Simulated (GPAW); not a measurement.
# STM contrast on V2NOS MXene monolayer, part 2 of 2

Aim: Tersoff-Hamann images of V2NOS MXene monolayer at several biases.

GPAW 26.7.0; GPAW, PAW setups; layer in a repeated cell with vacuum, relaxation of atoms and in-plane cell (the session's first sound run).

So far. Step 2 (Relaxation): The relaxation lowered the energy of the cell by 0.270 eV (energies extrapolated to zero smearing; the optimiser's log prints free energies). The largest force left on a free atom is 0.016 eV/Å.

### 3. The slab's potential

With the geometry fixed, the planar mean of the potential gives the vacuum level on each side.

This step: GPAW, PAW setups; slab in vacuum (GPAW 26.7.0).

The cell differs from the one that the last finished run ended in (c 21.180 → 20.852 Å).

The input, run.py:

```python
import json
import numpy as np
from ase import Atoms
from ase.dft.stm import STM
from gpaw import GPAW, PW

slab = Atoms(
    ['S', 'V', 'N', 'V', 'O'],
    positions=[
        [0.00000, 1.70757, 8.00000],
        [1.47880, 0.85378, 9.61857],
        [-0.00000, 0.00000, 10.72493],
        [0.00000, 1.70757, 11.86711],
        [1.47880, 0.85378, 12.85249]],
    cell=[[2.9576, 0.0, 0.0], [-1.4788, 2.56136, 0.0], [0.0, 0.0, 20.8525]],
    pbc=[True, True, False],
    magmoms=[0.0, 2.0, 0.0, 2.0, 0.0])

slab.calc = GPAW(mode=PW(500), xc='PBE', kpts={'size': (12, 12, 1), 'gamma': True},
                 occupations={'name': 'fermi-dirac', 'width': 0.05}, nbands='160%',
                 convergence={'density': 1e-05}, maxiter=200,
                 poissonsolver={'dipolelayer': 'xy'},
                 symmetry={'tolerance': 1e-3}, txt='slab.txt')
result = {}
energy = slab.get_potential_energy()
fermi = slab.calc.get_fermi_level()
v = slab.calc.get_electrostatic_potential().mean((0, 1)) - fermi
n = slab.calc.get_pseudo_density().mean((0, 1))
L = slab.cell[2, 2]
z = np.arange(len(v)) * L / len(v)
low, high = slab.positions[:, 2].min(), slab.positions[:, 2].max()
below, above = np.interp([low - 5.8, high + 5.8], z, v)
slopes = [np.interp(x, z, np.gradient(v, z)) for x in (low - 5.8, high + 5.8)]
eps = np.array([[slab.calc.get_eigenvalues(k, s) for k in range(len(slab.calc.get_ibz_k_points()))]
                for s in range(slab.calc.get_number_of_spins())]) - fermi
top, bottom = eps[eps < 0].max(), eps[eps > 0].min()
dipole = slab.get_dipole_moment()[2]
print(f'energy {energy:.4f} eV, Fermi level {fermi:.4f} eV, dipole {dipole:.5f} e A')
print(f'potential 5.8 A off the faces, from the Fermi level: lower {below:.4f} eV, upper {above:.4f} eV')
print(f'slope of the potential there: lower {slopes[0]:.5f}, upper {slopes[1]:.5f} eV/A')
print(f'nearest levels on the mesh: {top:.4f} and {bottom:.4f} eV')
print('magnetic moment', round(slab.get_magnetic_moment(), 3))
result.update(energy=energy, fermi=fermi, dipole=dipole, below=below, above=above, slopes=slopes, edges=[top, bottom],
              z=z.tolist(), v=v.tolist(), n=n.tolist(), positions=slab.positions.tolist(),
              forces=slab.get_forces(apply_constraint=False).tolist(), moments=slab.get_magnetic_moments().tolist())

# Images need the states of the whole zone, up to time reversal
slab.calc = slab.calc.fixed_density(symmetry={'point_group': False}, txt='states.txt', nbands='250%',
                                    convergence={'bands': 'CBM+1.8'})
stm = STM(slab)
result['stm'] = []
for bias in [-2.0, -1.0, 1.5]:
    height = high + 3.0
    current = stm.get_averaged_current(bias, height)
    x, y, h = stm.scan(bias, current)
    i, f = divmod(height / L * stm.ldos.shape[2], 1)
    I = abs((1 - f) * stm.ldos[:, :, int(i)] + f * stm.ldos[:, :, int(i) + 1])
    print(f'bias {bias} V: mean current at 3.0 A {current:.4e}, corrugation {np.ptp(h):.4f} A')
    result['stm'].append(dict(bias=bias, current=current, h=(h - high).tolist(), I=I.tolist()))
json.dump(result, open('result.json', 'w'))
```

Command:

```sh
> OMP_NUM_THREADS=1 OPENBLAS_NUM_THREADS=1 python run.py
```

Wall time 10 min (1 thread of Arm Neoverse V2, shared host); peak memory 1 GiB.

Numbers from this step:

- dipole along the normal: -0.04814 e·Å
- levels nearest the Fermi level on the mesh: -0.002589, 0.05139 eV from the Fermi level
- upper work function: 6.360 eV
- lower work function: 5.215 eV
- site moments: 2.04e-5, -1.87e-4, -8.93e-6, 9.20e-4, -1.09e-6 μB
- corrugation -2: 0.3586 Å
- corrugation -1: 0.3209 Å
- corrugation 1.5: 0.2888 Å

The electrostatic potential energy of an electron (without an applied field's), less the Fermi level, planar mean oscillates, so the rows of the table below give means over windows of 0.5 Å about each position, cut where the curve ends. Its maxima inside the range that stand out by 2 % of the span (Å: eV): 8.79: -5.00, 10.33: -9.43, 11.20: -8.87, 12.45: -10.2. Its minima: 8.01: -22.6, 9.65: -18.1, 10.72: -15.7, 11.87: -18.3, 12.74: -12.3.

The electrostatic potential energy of an electron (without an applied field's), less the Fermi level, planar mean by z; means over each step:

```
z (Å)  electrostatic potential energy of an electron (without an applied field's), less the Fermi level, planar mean (eV)
  0.0                                                                                                                5.58
  0.5                                                                                                                5.25
  1.0                                                                                                                5.22
  1.5                                                                                                                5.21
  2.0                                                                                                                5.21
  2.5                                                                                                                5.21
  3.0                                                                                                                5.21
  3.5                                                                                                                5.21
  4.0                                                                                                                5.21
  4.5                                                                                                                5.21
  5.0                                                                                                                5.21
  5.5                                                                                                                5.19
  6.0                                                                                                                5.10
  6.5                                                                                                                4.65
  7.0                                                                                                                2.45
  7.5                                                                                                               -6.89
  8.0                                                                                                               -20.0
  8.5                                                                                                               -9.26
  9.0                                                                                                               -7.50
  9.5                                                                                                               -16.3
 10.0                                                                                                               -12.9
 10.5                                                                                                               -12.2
 11.0                                                                                                               -11.4
 11.5                                                                                                               -13.2
 12.0                                                                                                               -16.5
 12.5                                                                                                               -11.1
 13.0                                                                                                               -7.69
 13.5                                                                                                                3.31
 14.0                                                                                                                5.90
 14.5                                                                                                                6.28
 15.0                                                                                                                6.34
 15.5                                                                                                                6.36
 16.0                                                                                                                6.36
 16.5                                                                                                                6.36
 17.0                                                                                                                6.36
 17.5                                                                                                                6.36
 18.0                                                                                                                6.36
 18.5                                                                                                                6.36
 19.0                                                                                                                6.36
 19.5                                                                                                                6.36
 20.0                                                                                                                6.36
 20.5                                                                                                                6.24
```

Pseudo valence density, planar mean against z:

z (Å), pseudo valence density, planar mean (e/Å³) and a bar:
```
        4       0.00 
        5       0.00 
        6       0.01 
        7       0.14 ##
        8       0.45 #######
        9       0.53 #########
       10       1.07 ##################
       11       0.74 ############
       12       1.82 ##############################
       13       0.87 ##############
       14       0.03 #
       15       0.00 
       16       0.00
```

Tip height over the top atom over a1 and a2. Sample bias -2 V, constant current at the mean current 3.0 Å over the top atom.

Ten even steps from '0' (2.81 Å) to '9' (3.17 Å):
```
3334444554444333
3333333333333333
4432222222234455
5432210122345666
5432100123456776
6432000234677777
6532112356777777
6532223567898987
6432234678999987
6432346789999987
5433457799999977
5434567789998776
4334677799997776
3335677788877765
3335667777776653
3334556666655433
```
Columns: a1 from 0 to 0.938; rows upwards: a2 from 0 to 0.938.

Local density of states summed over the bias window over a1 and a2. Sample bias -2 V, constant height 3.0 Å over the top atom.

Ten even steps from '0' (0.36 × 1e-5 arbitrary) to '9' (1.13 × 1e-5 arbitrary):
```
3334445555444333
4333334443333344
5432232232234566
6432210122346777
6433100133467887
6542000245688888
7542112457888888
7543234579999999
7532235799999999
6432346899999998
6433468899999988
6434678899999887
5335788899998887
4346788899988876
3346778899887764
3345666777666543
```
Columns: a1 from 0 to 0.938; rows upwards: a2 from 0 to 0.938.

Tip height over the top atom over a1 and a2. Sample bias -1 V, constant current at the mean current 3.0 Å over the top atom.

Ten even steps from '_' (2.85 Å) to '@' (3.17 Å):
```
::::--------==++++==--------::::
::--::::::::------::::::::--::::
----::::::::::::::::::::----====
==--::::::..__..::::::--==++++++
++--::::..____..::::--++********
++==--::______::--==++**********
**++--::....::--++**############
**++--::::::--++**##%%%%%%%%%%##
**==::::::::==**##%%@@@@@@@@%%##
++--::::::--++##%%@@@@@@@@@@%%##
++--::::--++**##%%@@@@@@@@%%##**
==--::--==****##%%@@@@@@%%##****
--------++****##%%@@@@%%##****++
::::::==++****##%%%%%%##****++==
::::::==++****########****++==::
..::::--==++++******++++==--::::
```
Columns: a1 from 0 to 0.938; rows upwards: a2 from 0 to 0.938.

Local density of states summed over the bias window over a1 and a2. Sample bias -1 V, constant height 3.0 Å over the top atom.

Ten even steps from '_' (2.13 × 1e-6 arbitrary) to '@' (5.51 × 1e-6 arbitrary):
```
::::----====++****++====----::::
----::::----======----::::------
++--::::----::::----::::--++++++
**==----::..__..::----==****##**
**==----..____..----==**##%%%%##
**++==::______::==++**%%%%%%%%%%
##**==::....::==**##%%%%%%%%%%%%
%%**==--::--==**%%@@@@@@@@@@@@@@
##++--------++##@@@@@@@@@@@@@@@@
**==--::--==**%%@@@@@@@@@@@@@@%%
**==::::==**%%%%@@@@@@@@@@@@%%%%
**--::--**##%%%%@@@@@@@@@@%%%%##
++----++**%%%%%%@@@@@@@@%%%%%%**
--::--++##%%%%%%@@@@@@%%%%%%##++
::::--++**##%%%%@@@@%%%%##**++--
..::--++******##%%##******++--::
```
Columns: a1 from 0 to 0.938; rows upwards: a2 from 0 to 0.938.

Tip height over the top atom over a1 and a2. Sample bias 1.5 V, constant current at the mean current 3.0 Å over the top atom.

Ten even steps from '_' (2.89 Å) to '@' (3.18 Å):
```
__..::::::::--====--::::::::..__
..::::....::::--::::....::::....
::::....................::::----
--::......______......::--======
--::::..________..::::--++++++++
==--::..______..::--==++******++
++==--..____..--==++++++****++++
++==::......::==++**************
++--::....::--++****##%%%%##****
==::......::==++**##@@@@@@##**++
--::....::--++++**%%@@@@%%**++++
--::::::--++******%%@@%%******++
::::::::==++******####******++==
......--==++**++******++**++==--
____..--==++++++****++++++==--..
____..::----==++++++==----::..__
```
Columns: a1 from 0 to 0.938; rows upwards: a2 from 0 to 0.938.

Local density of states summed over the bias window over a1 and a2. Sample bias 1.5 V, constant height 3.0 Å over the top atom.

Values in units of 1e-5 arbitrary, 16 rows by 16 columns:
```
1.5 1.6 1.8 1.8 1.8 1.9 2.1 2.2 2.2 2.1 1.9 1.8 1.8 1.8 1.6 1.5
1.7 1.8 1.7 1.6 1.7 1.8 1.9 2.0 1.9 1.8 1.7 1.6 1.7 1.8 1.7 1.7
1.9 1.8 1.6 1.6 1.7 1.8 1.7 1.7 1.8 1.7 1.6 1.6 1.8 1.9 2.0 2.0
2.0 1.8 1.7 1.7 1.7 1.6 1.5 1.6 1.7 1.7 1.7 1.8 2.0 2.2 2.3 2.2
2.0 1.9 1.8 1.8 1.6 1.4 1.4 1.6 1.8 1.8 1.9 2.0 2.2 2.5 2.5 2.2
2.1 2.1 1.9 1.7 1.5 1.4 1.5 1.7 1.9 2.1 2.1 2.2 2.4 2.5 2.4 2.2
2.3 2.2 2.0 1.7 1.6 1.6 1.7 2.0 2.2 2.3 2.3 2.3 2.4 2.4 2.3 2.3
2.5 2.2 1.9 1.8 1.7 1.8 1.9 2.2 2.5 2.5 2.4 2.4 2.4 2.4 2.4 2.5
2.3 2.1 1.8 1.7 1.7 1.8 2.1 2.3 2.5 2.4 2.4 2.5 2.5 2.4 2.4 2.5
2.1 1.9 1.7 1.6 1.7 1.9 2.1 2.3 2.4 2.4 2.6 2.8 2.6 2.4 2.4 2.3
2.0 1.8 1.6 1.6 1.8 2.0 2.2 2.3 2.4 2.5 2.8 2.8 2.5 2.4 2.3 2.2
2.0 1.8 1.7 1.8 2.0 2.2 2.4 2.4 2.4 2.5 2.6 2.5 2.4 2.4 2.4 2.2
1.9 1.8 1.8 1.9 2.2 2.5 2.5 2.4 2.4 2.4 2.4 2.4 2.4 2.5 2.5 2.2
1.7 1.6 1.7 2.0 2.3 2.5 2.4 2.3 2.4 2.4 2.4 2.3 2.4 2.5 2.3 2.0
1.5 1.5 1.7 2.0 2.2 2.2 2.2 2.3 2.5 2.5 2.3 2.2 2.2 2.2 2.0 1.7
1.3 1.5 1.7 1.9 2.0 2.0 2.1 2.3 2.5 2.3 2.1 2.0 2.0 1.9 1.7 1.5
```
Columns: a1 from 0 to 0.938; rows upwards: a2 from 0 to 0.938.

The potential is flat to 5.3e-4 eV/Å where it is read, so the vacuum is wide enough.

### 4. A changed run

One more run, with changed settings.

Changes to run.py since step 3:

```diff
@@ -3,3 +3,2 @@
 from ase import Atoms
-from ase.dft.stm import STM
 from gpaw import GPAW, PW
@@ -15,3 +14,3 @@
     cell=[[2.9576, 0.0, 0.0], [-1.4788, 2.56136, 0.0], [0.0, 0.0, 20.8525]],
-    pbc=[True, True, False],
+    pbc=[True, True, True],
     magmoms=[0.0, 2.0, 0.0, 2.0, 0.0])
@@ -20,3 +19,3 @@
                  occupations={'name': 'fermi-dirac', 'width': 0.05}, nbands='160%',
-                 convergence={'density': 1e-05}, maxiter=200,
+                 convergence={'density': 1e-05}, maxiter=75,
                  poissonsolver={'dipolelayer': 'xy'},
@@ -45,16 +44,2 @@
               forces=slab.get_forces(apply_constraint=False).tolist(), moments=slab.get_magnetic_moments().tolist())
-
-# Images need the states of the whole zone, up to time reversal
-slab.calc = slab.calc.fixed_density(symmetry={'point_group': False}, txt='states.txt', nbands='250%',
-                                    convergence={'bands': 'CBM+1.8'})
-stm = STM(slab)
-result['stm'] = []
-for bias in [-2.0, -1.0, 1.5]:
-    height = high + 3.0
-    current = stm.get_averaged_current(bias, height)
-    x, y, h = stm.scan(bias, current)
-    i, f = divmod(height / L * stm.ldos.shape[2], 1)
-    I = abs((1 - f) * stm.ldos[:, :, int(i)] + f * stm.ldos[:, :, int(i) + 1])
-    print(f'bias {bias} V: mean current at 3.0 A {current:.4e}, corrugation {np.ptp(h):.4f} A')
-    result['stm'].append(dict(bias=bias, current=current, h=(h - high).tolist(), I=I.tolist()))
 json.dump(result, open('result.json', 'w'))
```

Run time: 0.85 s. Hardware: 1 thread; peak memory 0.17 GiB.

The input was rejected at the start.

The fault put into the input: a dipole layer in a cell that repeats along the normal (pbc_z = true).

### 5. Summary of results

| Quantity | Value |
| --- | --- |
| work function, upper and lower face | 6.360 and 5.215 eV |
| dipole along the normal | -0.0481 e Å |
| corrugation at -2 V | 0.359 Å |
| corrugation at -1 V | 0.321 Å |
| corrugation at 1.5 V | 0.289 Å as printed, 0.23 Å or less without short-wave noise |

In words: At 1.5 V GPAW's map carries short-wave noise, which can't be real at this height: without waves under 1.5 Å it spans 0.23 Å against 0.29 Å printed. The reading below uses the filtered value, which may still be too high. The corrugation at constant current is largest at -2 V, where the tip height varies by 0.36 Å over the cell. Negative sample bias images filled states, positive bias empty ones. The two faces differ by 1.1 eV, the step that the slab's dipole makes (e p/(ε0 A) gives 1.1 eV), so the dipole layer is needed. The images are of Tersoff-Hamann type: an s-wave tip, no tip-sample forces, heights closer than in a microscope. The relaxation of atoms and cell ran in a fully periodic cell without the dipole layer, so the atoms of this polar layer felt a small spurious field. One magnetic start was tried; another order may lie lower. The layer's cell and atoms come from the relaxation; spin-orbit coupling and temperature are left out.

[Logs are printed without paths, hosts, clocks, repeated set-up lines and the standing remarks that a program may print on its own settings, such as how far it seeks lower states.]

[Hosts, paths, dates, database ids (printed as entryN), source tags and the programs' standing remarks are cut or masked in the printed files.]
